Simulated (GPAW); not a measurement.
## STM contrast on Ga2S2 monolayer

Aim: Tersoff-Hamann images of Ga2S2 monolayer at several biases.

Calculated with GPAW 26.7.0; GPAW, PAW setups; layer in a repeated cell with vacuum, relaxation of atoms and in-plane cell, in the first sound run; inputs show where later runs differ.

## Step 1: Set-up

The cell holds 4 atoms: 2 S and 2 Ga. Its edges and angles: a = 3.588 Å, b = 3.588 Å, c = 22.439 Å, α = 90.0°, β = 90.0°, γ = 120.0°. Vacuum lies along c.

## Step 2: Relaxing the atoms

The atoms are relaxed first, since the surface dipole, and with it the work function, follows the positions of the outer layers.

run.py reads:

```python
import json
import numpy as np
from ase import Atoms
from ase.filters import FrechetCellFilter
from ase.optimize import BFGS
from gpaw import GPAW, PW

slab = Atoms(
    ['S', 'Ga', 'Ga', 'S'],
    positions=[
        [-0.00000, 2.07153, 9.00000],
        [0.00000, 0.00000, 9.99938],
        [0.00000, 0.00000, 12.43938],
        [-0.00000, 2.07153, 13.43875]],
    cell=[[3.588, 0.0, 0.0], [-1.794, 3.1073, 0.0], [0.0, 0.0, 22.4388]],
    pbc=[True, True, True])

slab.calc = GPAW(mode=PW(600), xc='PBE', kpts={'size': (9, 9, 1), 'gamma': True},
                 occupations={'name': 'fermi-dirac', 'width': 0.05}, nbands='200%',
                 convergence={'density': 1e-05}, maxiter=200,
                 symmetry={'tolerance': 1e-3}, txt='slab.txt')
result = {}
# The in-plane cell is free; stress needs a cell that repeats along all three vectors
path = []
opt = BFGS(FrechetCellFilter(slab, mask=[1, 1, 0, 0, 0, 1]), maxstep=0.2)
opt.attach(lambda: path.append((slab.get_potential_energy(), slab.positions.tolist(), slab.get_forces().tolist())))
result['relaxed'] = bool(opt.run(fmax=0.02, steps=45))
result['path'] = path
result['cell'] = slab.cell.tolist()
print('in-plane lattice', slab.cell.cellpar().round(4)[[0, 1, 5]])
energy = slab.get_potential_energy()
fermi = slab.calc.get_fermi_level()
v = slab.calc.get_electrostatic_potential().mean((0, 1)) - fermi
n = slab.calc.get_pseudo_density().mean((0, 1))
L = slab.cell[2, 2]
z = np.arange(len(v)) * L / len(v)
low, high = slab.positions[:, 2].min(), slab.positions[:, 2].max()
below, above = np.interp([low - 6.8, high + 6.8], z, v)
slopes = [np.interp(x, z, np.gradient(v, z)) for x in (low - 6.8, high + 6.8)]
eps = np.array([[slab.calc.get_eigenvalues(k, s) for k in range(len(slab.calc.get_ibz_k_points()))]
                for s in range(slab.calc.get_number_of_spins())]) - fermi
top, bottom = eps[eps < 0].max(), eps[eps > 0].min()
dipole = slab.get_dipole_moment()[2]
print(f'energy {energy:.4f} eV, Fermi level {fermi:.4f} eV, dipole {dipole:.5f} e A')
print(f'potential 6.8 A off the faces, from the Fermi level: lower {below:.4f} eV, upper {above:.4f} eV')
print(f'slope of the potential there: lower {slopes[0]:.5f}, upper {slopes[1]:.5f} eV/A')
print(f'nearest levels on the mesh: {top:.4f} and {bottom:.4f} eV')
print('magnetic moment', round(slab.get_magnetic_moment(), 3))
result.update(energy=energy, fermi=fermi, dipole=dipole, below=below, above=above, slopes=slopes, edges=[top, bottom],
              z=z.tolist(), v=v.tolist(), n=n.tolist(), positions=slab.positions.tolist(),
              forces=slab.get_forces(apply_constraint=False).tolist(), moments=slab.get_magnetic_moments().tolist())
json.dump(result, open('result.json', 'w'))
```

The run is started by

```
$ OMP_NUM_THREADS=1 OPENBLAS_NUM_THREADS=1 python run.py
```

The log of the run:

```text
Step          Energy          fmax
BFGS:    0      -16.448048        1.182874
BFGS:    1      -16.517135        0.846503
BFGS:    2      -16.577230        0.481628
BFGS:    3      -16.588692        0.507939
BFGS:    4      -16.612741        0.296518
BFGS:    5      -16.616646        0.111738
BFGS:    6      -16.617363        0.056151
BFGS:    7      -16.617500        0.044838
BFGS:    8      -16.617795        0.052078
BFGS:    9      -16.618112        0.055117
BFGS:   10      -16.618346        0.034330
BFGS:   11      -16.618406        0.008996
in-plane lattice [  3.6434   3.6434 120.    ]
energy -16.6184 eV, Fermi level -1.6528 eV, dipole -0.00085 e A
potential 6.8 A off the faces, from the Fermi level: lower 5.0285 eV, upper 5.0300 eV
slope of the potential there: lower -0.00030, upper -0.00043 eV/A
nearest levels on the mesh: -1.2502 and 1.0923 eV
magnetic moment 0.0
```

Wall time 4.7 min (1 thread of Arm Neoverse V2, shared host); peak memory 0.4 GiB.

Numbers from this step:

```yaml
dipole_along_the_normal: -8.50e-4 e·Å
levels_nearest_the_fermi_level_on_the_mesh: -1.250, 1.092 eV from the Fermi level
```

The electrostatic potential energy of an electron (without an applied field's), less the Fermi level, planar mean oscillates, so the rows of the table below give means over windows of 1 Å about each position, cut where the curve ends. Its maxima inside the range that stand out by 2 % of the span (Å: eV): 9.5: -8.67, 11.2: 1.65, 13.0: -8.67. Its minima: 8.9: -15.2, 9.9: -10.8, 12.5: -10.8, 13.5: -15.2.

The electrostatic potential energy of an electron (without an applied field's), less the Fermi level, planar mean by z; means over each step:

z (Å), electrostatic potential energy of an electron (without an applied field's), less the Fermi level, planar mean (eV) and a bar from the least value:
```
        0        5.0 ##############################
        1        5.0 ##############################
        2        5.0 ##############################
        3        5.0 ##############################
        4        5.0 ##############################
        5        5.0 ##############################
        6        5.0 ##############################
        7        4.9 ##############################
        8        1.4 #######################
        9      -11.5 
       10       -8.8 #####
       11        0.3 #####################
       12       -4.9 ############
       13      -10.7 ##
       14       -5.4 ###########
       15        4.4 #############################
       16        5.0 ##############################
       17        5.0 ##############################
       18        5.0 ##############################
       19        5.0 ##############################
       20        5.0 ##############################
       21        5.0 ##############################
       22        5.0 ##############################
```

The pseudo valence density, planar mean oscillates, so the rows of the table below give means over windows of 1.23 Å about each position, cut where the curve ends. Its maxima inside the range that stand out by 2 % of the span (Å: e/Å³): 8.6: 0.337, 9.3: 0.439, 10.5: 0.163, 11.9: 0.163, 13.1: 0.439, 13.8: 0.337. Its minima: 8.8: 0.327, 10.0: 0.0549, 11.2: 0.103, 12.4: 0.0549, 13.7: 0.327.

Table of pseudo valence density, planar mean by z; means over each step:

| z (Å) | pseudo valence density, planar mean (e/Å³) |
| --- | --- |
| 4.30 | 3.2e-6 |
| 5.54 | 1.2e-4 |
| 6.77 | 0.00539 |
| 8.00 | 0.154 |
| 9.22 | 0.346 |
| 10.46 | 0.118 |
| 11.69 | 0.124 |
| 12.92 | 0.285 |
| 14.14 | 0.227 |
| 15.38 | 0.0138 |
| 16.61 | 3.1e-4 |
| 17.83 | 7.8e-6 |

The relaxation lowered the energy of the cell by 0.170 eV (energies extrapolated to zero smearing; the optimiser's log prints free energies). The largest force left on a free atom is 0.0090 eV/Å.

## Step 3: Plane waves, PBE

With the geometry fixed, the planar mean of the potential gives the vacuum level on each side.

This step: GPAW, PAW setups; slab in vacuum (GPAW 26.7.0).

The cell differs from the one that the last finished run ended in (c 22.439 → 22.670 Å).

run.py reads:

```python
import json
import numpy as np
from ase import Atoms
from ase.dft.stm import STM
from gpaw import GPAW, PW

slab = Atoms(
    ['S', 'Ga', 'Ga', 'S'],
    positions=[
        [-0.00000, 2.10349, 9.00000],
        [0.00000, 0.00000, 10.09491],
        [0.00000, -0.00000, 12.57485],
        [-0.00000, 2.10349, 13.66976]],
    cell=[[3.64336, -0.0, 0.0], [-1.82168, 3.15524, 0.0], [0.0, 0.0, 22.6698]],
    pbc=[True, True, False])

slab.calc = GPAW(mode=PW(400), xc='PBE', kpts={'size': (9, 9, 1), 'gamma': True},
                 occupations={'name': 'fermi-dirac', 'width': 0.05}, nbands='200%',
                 convergence={'density': 1e-05}, maxiter=200,
                 poissonsolver={'dipolelayer': 'xy'},
                 symmetry={'tolerance': 1e-3}, txt='slab.txt')
result = {}
energy = slab.get_potential_energy()
fermi = slab.calc.get_fermi_level()
v = slab.calc.get_electrostatic_potential().mean((0, 1)) - fermi
n = slab.calc.get_pseudo_density().mean((0, 1))
L = slab.cell[2, 2]
z = np.arange(len(v)) * L / len(v)
low, high = slab.positions[:, 2].min(), slab.positions[:, 2].max()
below, above = np.interp([low - 6.8, high + 6.8], z, v)
slopes = [np.interp(x, z, np.gradient(v, z)) for x in (low - 6.8, high + 6.8)]
eps = np.array([[slab.calc.get_eigenvalues(k, s) for k in range(len(slab.calc.get_ibz_k_points()))]
                for s in range(slab.calc.get_number_of_spins())]) - fermi
top, bottom = eps[eps < 0].max(), eps[eps > 0].min()
dipole = slab.get_dipole_moment()[2]
print(f'energy {energy:.4f} eV, Fermi level {fermi:.4f} eV, dipole {dipole:.5f} e A')
print(f'potential 6.8 A off the faces, from the Fermi level: lower {below:.4f} eV, upper {above:.4f} eV')
print(f'slope of the potential there: lower {slopes[0]:.5f}, upper {slopes[1]:.5f} eV/A')
print(f'nearest levels on the mesh: {top:.4f} and {bottom:.4f} eV')
print('magnetic moment', round(slab.get_magnetic_moment(), 3))
result.update(energy=energy, fermi=fermi, dipole=dipole, below=below, above=above, slopes=slopes, edges=[top, bottom],
              z=z.tolist(), v=v.tolist(), n=n.tolist(), positions=slab.positions.tolist(),
              forces=slab.get_forces(apply_constraint=False).tolist(), moments=slab.get_magnetic_moments().tolist())

# Images need the states of the whole zone, up to time reversal
slab.calc = slab.calc.fixed_density(symmetry={'point_group': False}, txt='states.txt', nbands='290%',
                                    convergence={'bands': 'CBM+1.3'})
stm = STM(slab)
result['stm'] = []
for bias in [-1.0, 1.0]:
    height = high + 4.0
    current = stm.get_averaged_current(bias, height)
    x, y, h = stm.scan(bias, current)
    i, f = divmod(height / L * stm.ldos.shape[2], 1)
    I = abs((1 - f) * stm.ldos[:, :, int(i)] + f * stm.ldos[:, :, int(i) + 1])
    print(f'bias {bias} V: mean current at 4.0 A {current:.4e}, corrugation {np.ptp(h):.4f} A')
    result['stm'].append(dict(bias=bias, current=current, h=(h - high).tolist(), I=I.tolist()))
json.dump(result, open('result.json', 'w'))
```

The log of the run:

```text
energy -16.5962 eV, Fermi level -1.7878 eV, dipole -0.00079 e A
potential 6.8 A off the faces, from the Fermi level: lower 5.1265 eV, upper 5.1338 eV
slope of the potential there: lower 0.00007, upper -0.00007 eV/A
nearest levels on the mesh: -1.1506 and 1.1944 eV
magnetic moment 0.0
bias -1.0 V: mean current at 4.0 A 0.0000e+00, corrugation 0.0000 A
bias 1.0 V: mean current at 4.0 A 0.0000e+00, corrugation 0.0000 A
```

Run time: 63 s. Hardware: 1 thread; peak memory 0.35 GiB.

This step gave:

| Item | Value |
| --- | --- |
| dipole along the normal | -7.89e-4 e·Å |
| levels nearest the Fermi level on the mesh | -1.151, 1.194 eV from the Fermi level |
| upper work function | 5.134 eV |
| lower work function | 5.127 eV |
| upper ionisation energy | 6.284 eV |

The electrostatic potential energy of an electron (without an applied field's), less the Fermi level, planar mean oscillates, so the rows of the table below give means over windows of 1 Å about each position, cut where the curve ends. Its maxima inside the range that stand out by 2 % of the span (Å: eV): 9.6: -8.57, 11.3: 1.75, 13.1: -8.56. Its minima: 9.1: -15.0, 10.0: -10.7, 12.6: -10.7, 13.6: -15.0.

Electrostatic potential energy of an electron (without an applied field's), less the Fermi level, planar mean against z; means over each step:

| z (Å) | electrostatic potential energy of an electron (without an applied field's), less the Fermi level, planar mean (eV) |
| --- | --- |
| 0 | 5.13 |
| 1 | 5.13 |
| 2 | 5.13 |
| 3 | 5.13 |
| 4 | 5.13 |
| 5 | 5.13 |
| 6 | 5.12 |
| 7 | 5.00 |
| 8 | 2.49 |
| 9 | -10.9 |
| 10 | -9.14 |
| 11 | -0.278 |
| 12 | -3.49 |
| 13 | -10.1 |
| 14 | -7.30 |
| 15 | 4.16 |
| 16 | 5.09 |
| 17 | 5.13 |
| 18 | 5.13 |
| 19 | 5.13 |
| 20 | 5.13 |
| 21 | 5.13 |
| 22 | 5.13 |

The pseudo valence density, planar mean by z:

z (Å), pseudo valence density, planar mean (e/Å³) and a bar from the least value:
```
     0.00      0.000 
     0.65      0.000 
     1.30      0.000 
     1.73      0.000 
     2.37      0.000 
     3.02      0.000 
     3.67      0.000 
     4.32      0.000 
     4.75      0.000 
     5.40      0.000 
     6.05      0.000 
     6.69      0.002 
     7.34      0.013 #
     7.99      0.092 ######
     8.42      0.255 ##################
     9.07      0.352 #########################
     9.72      0.319 ######################
    10.36      0.104 #######
    11.01      0.120 ########
    11.44      0.105 #######
    12.09      0.160 ###########
    12.74      0.144 ##########
    13.39      0.430 ##############################
    14.03      0.329 #######################
    14.47      0.163 ###########
    15.11      0.025 ##
    15.76      0.003 
    16.41      0.000 
    17.06      0.000 
    17.70      0.000 
    18.14      0.000 
    18.78      0.000 
    19.43      0.000 
    20.08      0.000 
    20.73      0.000 
    21.16      0.000 
    21.81      0.000 
    22.45      0.000
```

The layer is gapped, so the Fermi level lies somewhere inside the gap, set by smearing and numerics, and these work functions are no property of the material; the band edges below the vacuum level are. The potential is flat to 6.8e-5 eV/Å where it is read, so the vacuum is wide enough. At -1 and 1 V the search found no usable constant-current contour near the set height, since the window lies inside the gap and carries no current, so the printed corrugation is no image; it is left out.

## Step 4: A changed run

One more run, with changed settings.

run.py: that of step 3 with these lines changed.

```diff
@@ -3,3 +3,2 @@
 from ase import Atoms
-from ase.dft.stm import STM
 from gpaw import GPAW, PW
@@ -14,3 +13,3 @@
     cell=[[3.64336, -0.0, 0.0], [-1.82168, 3.15524, 0.0], [0.0, 0.0, 22.6698]],
-    pbc=[True, True, False])
+    pbc=[True, True, True])
 
@@ -18,3 +17,3 @@
                  occupations={'name': 'fermi-dirac', 'width': 0.05}, nbands='200%',
-                 convergence={'density': 1e-05}, maxiter=200,
+                 convergence={'density': 1e-05}, maxiter=75,
                  poissonsolver={'dipolelayer': 'xy'},
@@ -43,16 +42,2 @@
               forces=slab.get_forces(apply_constraint=False).tolist(), moments=slab.get_magnetic_moments().tolist())
-
-# Images need the states of the whole zone, up to time reversal
-slab.calc = slab.calc.fixed_density(symmetry={'point_group': False}, txt='states.txt', nbands='290%',
-                                    convergence={'bands': 'CBM+1.3'})
-stm = STM(slab)
-result['stm'] = []
-for bias in [-1.0, 1.0]:
-    height = high + 4.0
-    current = stm.get_averaged_current(bias, height)
-    x, y, h = stm.scan(bias, current)
-    i, f = divmod(height / L * stm.ldos.shape[2], 1)
-    I = abs((1 - f) * stm.ldos[:, :, int(i)] + f * stm.ldos[:, :, int(i) + 1])
-    print(f'bias {bias} V: mean current at 4.0 A {current:.4e}, corrugation {np.ptp(h):.4f} A')
-    result['stm'].append(dict(bias=bias, current=current, h=(h - high).tolist(), I=I.tolist()))
 json.dump(result, open('result.json', 'w'))
```

The log of the run:

```text
AssertionError
```

The job ended after 0.72 s (1 thread; peak memory 0.13 GiB).

The program refused the input before any cycle.

The fault put into the input: a dipole layer in a cell that repeats along the normal (pbc_z = true).

## Step 5: What came out

```
work function, upper and lower face (Fermi level placed in the gap by the smearing) : 5.134 and 5.127 eV
ionisation energy from the upper face (highest filled level on the mesh)            : 6.28 eV
electron affinity from the upper face (lowest empty Kohn-Sham level on the mesh)    : 3.94 eV
dipole along the normal                                                             : -7.9e-4 e Å, near the numerical noise
```

With plane waves and PBE the ionisation energy from the upper face is 6.28 eV and the Kohn-Sham electron affinity 3.94 eV. The levels nearest the Fermi level on the mesh lie 2.34 eV apart, so the slab is gapped there: the smearing puts the Fermi level inside the gap, and from either face the ionisation energy is the work function plus 1.2 eV. Both are Kohn-Sham levels on the mesh, and semilocal gaps are too small, so the affinity tends to come out too large and the ionisation energy too small. The small printed dipole stands for a step of 12 meV from the lower to the upper face, and the probes find 7.3 meV; values this small are near the numerical noise of both. The layer's cell and atoms come from the relaxation; spin-orbit coupling and temperature are left out.

[Logs are printed without paths, hosts, clocks, repeated set-up lines and the standing remarks that a program may print on its own settings, such as how far it seeks lower states.]

[Hosts, paths, dates, database ids (printed as entryN), source tags and the programs' standing remarks are cut or masked in the printed files.]
